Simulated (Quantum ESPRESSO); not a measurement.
# MnS (Rambergite): parallel and opposed starts

Wanted: the moments of MnS (Rambergite) and the energy of each order that was tried.

Main program and level: Quantum ESPRESSO 7.5; PBEsol with U = 4 eV on Mn d (ortho-atomic projectors); plane waves with GBRV 1.5 PBEsol potentials, no spin-orbit coupling.

The database entry behind the starting cell differs from later determinations by our own check (about 0.3 % short against later determinations), so it need not match the best structure at ambient conditions.

### Step 1. The structure

It takes space group P6_3mc (No. 186, hexagonal). Conventional cell: a = 3.976 Å, b = 3.976 Å, c = 6.432 Å, α = 90.00°, β = 90.00°, γ = 120.00°. Mn has 4 S at 2.41 to 2.48 Å nearest. Nearest to S lie 4 Mn at 2.41 to 2.48 Å. Farther neighbours and most contacts between anions are not listed.

Coordinates:

```cif
data_structure
_symmetry_space_group_name_H-M 'P6_3mc'
_symmetry_Int_Tables_number 186
_cell_length_a 3.9760
_cell_length_b 3.9760
_cell_length_c 6.4320
_cell_angle_alpha 90.000
_cell_angle_beta 90.000
_cell_angle_gamma 120.000
_cell_volume 88.06
loop_
_atom_site_label
_atom_site_type_symbol
_atom_site_symmetry_multiplicity
_atom_site_Wyckoff_symbol
_atom_site_fract_x
_atom_site_fract_y
_atom_site_fract_z
_atom_site_occupancy
Mn1 Mn 2 b 0.33333 0.66667 0.00000 1
S1 S 2 b 0.33333 0.66667 0.38500 1
```

The cell comes from the Crystallography Open Database.

### Step 2. Run 1 (ferro ++)

The signs are those of the starting moments on the seeded atoms, the atoms that are given a moment.

The input, pw.in:

```
&CONTROL
  calculation = 'scf'
  prefix = 'pwscf'
  outdir = './tmp'
  pseudo_dir = './pseudo'
  disk_io = 'nowf'
/
&SYSTEM
  ibrav = 0
  celldm(1) = 8
  nat = 4
  ntyp = 2
  ecutwfc = 40
  ecutrho = 280
  nbnd = 34
  occupations = 'smearing'
  smearing = 'fd'
  degauss = 0.00367493
  nspin = 2
  starting_magnetization(1) = 0.3
  starting_magnetization(2) = 0
/
&ELECTRONS
  conv_thr = 8d-09
  electron_maxstep = 150
  mixing_beta = 0.3
/
ATOMIC_SPECIES
Mn     54.9380 mn_pbesol_v1.5.uspp.F.UPF
S      32.0600 s_pbesol_v1.4.uspp.F.UPF
CELL_PARAMETERS alat
   0.9391938839390    0.0000000000000    0.0000000000000
  -0.4695969419695    0.8133657625591    0.0000000000000
   0.0000000000000    0.0000000000000    1.5193398041991
ATOMIC_POSITIONS crystal
Mn      0.3333333333    0.6666666667    0.0000000000
Mn      0.6666666667    0.3333333333    0.5000000000
S       0.3333333333    0.6666666667    0.3850000000
S       0.6666666667    0.3333333333    0.8850000000
K_POINTS automatic
6 6 6 0 0 0
HUBBARD {ortho-atomic}
U Mn-3d 4.0000
```

Command:

```
> OMP_NUM_THREADS=1 mpirun -n 4 pw.x -nk 4 -in pw.in > pw.out
```

The log of the run:

```text
Program PWSCF v.7.5 starts

     Message from routine setup:
     using ibrav=0 with symmetry is DISCOURAGED, use correct ibrav instead

     K-points division:     npool     =       4
     Subspace diagonalization in iterative solution of the eigenvalue problem:

     G-vector sticks info
     --------------------
     sticks:   dense  smooth     PW     G-vecs:    dense   smooth      PW
     Sum        1075     625    187                46931    20269    3393

     Using Slab Decomposition

     bravais-lattice index     =            0
     lattice parameter (alat)  =       8.0000  a.u.
     unit-cell volume          =     594.2457 (a.u.)^3
     number of atoms/cell      =            4
     number of atomic types    =            2
     number of electrons       =        42.00
     number of Kohn-Sham states=           34
     kinetic-energy cutoff     =      40.0000  Ry
     charge density cutoff     =     280.0000  Ry
     scf convergence threshold =      8.0E-09
     mixing beta               =       0.3000
     number of iterations used =            8  plain     mixing
     Exchange-correlation= SLA  PW   PSX  PSC
                           (   1   4  10   8   0   0   0)
     Hubbard projectors: ortho-atomic
     Hubbard parameters of DFT+U (Dudarev formulation) in eV:
     U(Mn-3d) =  4.0000

     Internal variables: lda_plus_u =T, lda_plus_u_kind = 0

     Internal variables: orbital_resolved =F, hub_pot_fix =F, apply_U = F

     celldm(1)=   8.000000  celldm(2)=   0.000000  celldm(3)=   0.000000
     celldm(4)=   0.000000  celldm(5)=   0.000000  celldm(6)=   0.000000

     crystal axes: (cart. coord. in units of alat)
               a(1) = (   0.939194   0.000000   0.000000 )
               a(2) = (  -0.469597   0.813366   0.000000 )
               a(3) = (   0.000000   0.000000   1.519340 )

     reciprocal axes: (cart. coord. in units 2 pi/alat)
               b(1) = (  1.064743  0.614730 -0.000000 )
               b(2) = (  0.000000  1.229459  0.000000 )
               b(3) = (  0.000000 -0.000000  0.658181 )

     PseudoPot. # 1 for Mn read from file:
     mn_pbesol_v1.5.uspp.F.UPF
     Pseudo is Ultrasoft + core correction, Zval = 15.0
     Generated by new atomic code, or converted to UPF format
     Using radial grid of  859 points,  6 beta functions with:
                l(1) =   0
                l(2) =   0
                l(3) =   1
                l(4) =   1
                l(5) =   2
                l(6) =   2
     Q(r) pseudized with  8 coefficients,  rinner =    0.950   0.950   0.950
                                                       0.950   0.950

     PseudoPot. # 2 for S  read from file:
     s_pbesol_v1.4.uspp.F.UPF
     Pseudo is Ultrasoft + core correction, Zval =  6.0
     Generated by new atomic code, or converted to UPF format
     Using radial grid of  907 points,  6 beta functions with:
                l(1) =   0
                l(2) =   0
                l(3) =   1
                l(4) =   1
                l(5) =   2
                l(6) =   2
     Q(r) pseudized with  8 coefficients,  rinner =    1.300   1.300   1.300
                                                       1.300   1.300

     atomic species   valence    mass     pseudopotential
     Mn               15.00    54.93800     Mn( 1.00)
     S                 6.00    32.06000     S ( 1.00)

     Starting magnetic structure
     atomic species   magnetization
     Mn              0.300
     S               0.000

     12 Sym. Ops. (no inversion) found ( 6 have fractional translation)

   Cartesian axes

     site n.     atom                  positions (alat units)
         1        Mn     tau(   1) = (  -0.0000000   0.5422438   0.0000000  )
         2        Mn     tau(   2) = (   0.4695969   0.2711219   0.7596699  )
         3        S      tau(   3) = (  -0.0000000   0.5422438   0.5849458  )
         4        S      tau(   4) = (   0.4695969   0.2711219   1.3446157  )

     number of k points=    28  Fermi-Dirac smearing, width (Ry)=  0.0037
                       cart. coord. in units 2pi/alat
        k(    1) = (   0.0000000   0.0000000   0.0000000), wk =   0.0046296
        k(    2) = (   0.0000000   0.0000000   0.1096968), wk =   0.0092593
        k(    3) = (   0.0000000   0.0000000   0.2193935), wk =   0.0092593
        k(    4) = (   0.0000000   0.0000000  -0.3290903), wk =   0.0046296
        k(    5) = (   0.0000000   0.2049099   0.0000000), wk =   0.0277778
        [... 23 further k-points ...]

     Dense  grid:    46931 G-vectors     FFT dimensions: (  45,  45,  72)

     Smooth grid:    20269 G-vectors     FFT dimensions: (  32,  32,  50)

     Check: negative core charge=   -0.000033
     Generating pointlists ...
     new r_m :   0.2350 (alat units)  1.8800 (a.u.) for type    1
     new r_m :   0.2350 (alat units)  1.8800 (a.u.) for type    2

     Initial potential from superposition of free atoms

     starting charge      40.9998, renormalised to      42.0000

     STARTING HUBBARD OCCUPATIONS:

     =================== HUBBARD OCCUPATIONS ===================
     ------------------------ ATOM    1 ------------------------
     Tr[ns(  1)] (up, down, total) =   5.00000  0.00000  5.00000
     Atomic magnetic moment for atom   1 =   5.00000
     [... lines left out ...]
     ------------------------ ATOM    2 ------------------------
     Tr[ns(  2)] (up, down, total) =   5.00000  0.00000  5.00000
     Atomic magnetic moment for atom   2 =   5.00000
     [... lines left out ...]
     Number of occupied Hubbard levels =   10.0000

     Atomic wfc used for Hubbard projectors are orthogonalized

     Starting wfcs are   34 randomized atomic wfcs

     Self-consistent Calculation

     iteration #  1     ecut=    40.00 Ry     beta= 0.30
     Davidson diagonalization with overlap
     ethr =  1.00E-02,  avg # of iterations =  4.4

     =================== HUBBARD OCCUPATIONS ===================
     ------------------------ ATOM    1 ------------------------
     Tr[ns(  1)] (up, down, total) =   4.83507  0.14303  4.97811
     Atomic magnetic moment for atom   1 =   4.69204
     [... lines left out ...]
     ------------------------ ATOM    2 ------------------------
     Tr[ns(  2)] (up, down, total) =   4.83507  0.14303  4.97811
     Atomic magnetic moment for atom   2 =   4.69204
     [... lines left out ...]
     Number of occupied Hubbard levels =    9.9562

     total energy              =    -469.99780056 Ry
     estimated scf accuracy    <       0.98334931 Ry

     total magnetization       =    10.00 Bohr mag/cell
     absolute magnetization    =    10.00 Bohr mag/cell

     iteration #  2     ecut=    40.00 Ry     beta= 0.30
     Davidson diagonalization with overlap
     ethr =  2.34E-03,  avg # of iterations =  1.9

     total energy              =    -470.16186329 Ry
     estimated scf accuracy    <       0.05158692 Ry

     total magnetization       =    10.00 Bohr mag/cell
     absolute magnetization    =    10.00 Bohr mag/cell

     iteration #  3     ecut=    40.00 Ry     beta= 0.30
     Davidson diagonalization with overlap
     ethr =  1.23E-04,  avg # of iterations =  4.6

     negative rho (up, down):  0.000E+00 8.202E-04

     total energy              =    -470.17885724 Ry
     estimated scf accuracy    <       0.01943830 Ry

     total magnetization       =    10.00 Bohr mag/cell
     absolute magnetization    =    10.00 Bohr mag/cell

     [... further iterations left out ...]

     iteration #  9     ecut=    40.00 Ry     beta= 0.30
     Davidson diagonalization with overlap
     ethr =  4.09E-10,  avg # of iterations =  5.6

     negative rho (up, down):  0.000E+00 9.587E-04

     total energy              =    -470.18074071 Ry
     estimated scf accuracy    <       0.00000032 Ry

     total magnetization       =    10.00 Bohr mag/cell
     absolute magnetization    =    10.00 Bohr mag/cell

     iteration # 10     ecut=    40.00 Ry     beta= 0.30
     Davidson diagonalization with overlap
     ethr =  4.09E-10,  avg # of iterations =  2.0

     negative rho (up, down):  0.000E+00 9.584E-04

     total energy              =    -470.18074078 Ry
     estimated scf accuracy    <       0.00000002 Ry

     total magnetization       =    10.00 Bohr mag/cell
     absolute magnetization    =    10.00 Bohr mag/cell

     iteration # 11     ecut=    40.00 Ry     beta= 0.30
     Davidson diagonalization with overlap
     ethr =  5.94E-11,  avg # of iterations =  1.4

     negative rho (up, down):  0.000E+00 9.584E-04

     total energy              =    -470.18074080 Ry
     estimated scf accuracy    <       0.00000001 Ry

     total magnetization       =    10.00 Bohr mag/cell
     absolute magnetization    =    10.00 Bohr mag/cell

     iteration # 12     ecut=    40.00 Ry     beta= 0.30
     Davidson diagonalization with overlap
     ethr =  3.37E-11,  avg # of iterations =  2.0

     negative rho (up, down):  0.000E+00 9.582E-04

     Magnetic moment per site  (integrated on atomic sphere of radius R)
     atom   1 (R=0.235)  charge= 12.8790  magn=  4.3475
     atom   2 (R=0.235)  charge= 12.8790  magn=  4.3475
     atom   3 (R=0.235)  charge=  4.1918  magn=  0.0456
     atom   4 (R=0.235)  charge=  4.1918  magn=  0.0456

     End of self-consistent calculation

     =================== HUBBARD OCCUPATIONS ===================
     ------------------------ ATOM    1 ------------------------
     Tr[ns(  1)] (up, down, total) =   4.95633  0.26360  5.21994
     Atomic magnetic moment for atom   1 =   4.69273
     [... lines left out ...]
     ------------------------ ATOM    2 ------------------------
     Tr[ns(  2)] (up, down, total) =   4.95633  0.26360  5.21994
     Atomic magnetic moment for atom   2 =   4.69273
     [... lines left out ...]
     Number of occupied Hubbard levels =   10.4399

     [... lines left out ...]
     the Fermi energy is     7.6874 ev

!    total energy              =    -470.18074081 Ry
     estimated scf accuracy    <          4.5E-10 Ry
     smearing contrib. (-TS)   =      -0.00000000 Ry
     internal energy E=F+TS    =    -470.18074081 Ry

     The total energy is F=E-TS. E is the sum of the following terms:
     one-electron contribution =    -316.52821003 Ry
     hartree contribution      =     168.80539767 Ry
     xc contribution           =     -69.66902106 Ry
     ewald contribution        =    -252.87415758 Ry
     Hubbard energy            =       0.08525019 Ry

     total magnetization       =    10.00 Bohr mag/cell
     absolute magnetization    =    10.00 Bohr mag/cell

     convergence has been achieved in  12 iterations

=------------------------------------------------------------------------------=
   JOB DONE.
=------------------------------------------------------------------------------=
```

Wall time 23 s (4 MPI ranks of Arm Neoverse V2, shared host); peak memory 0.59 GiB; 93 s of CPU time.

Spin moment in the atom's sphere by atom:

| atom | spin moment in the atom's sphere (μB) |
| --- | --- |
| Mn1 | 4.35 |
| Mn2 | 4.35 |
| S3 | 0.05 |
| S4 | 0.05 |

Read from the output:

| Item | Value |
| --- | --- |
| smearing term TS | 4.36e-8 eV |
| magnetization | 10 μB |
| absolute magnetization | 10 μB |
| final state | ferromagnetic |

(Part 1 of 2 ends here.)

[Logs and program files are shortened in this print: banners, set-up blocks, solver, clock and traceback lines can be left out without a mark of their own.]

[Logs are printed without paths, hosts, clocks, repeated set-up lines and the standing remarks that a program may print on its own settings, such as how far it seeks lower states.]

[Hosts, paths, dates, database ids (printed as entryN), source tags and the programs' standing remarks are cut or masked in the printed files.]

[Where a cell is said to come from a database of computed structures, the database is the Materials Project.]
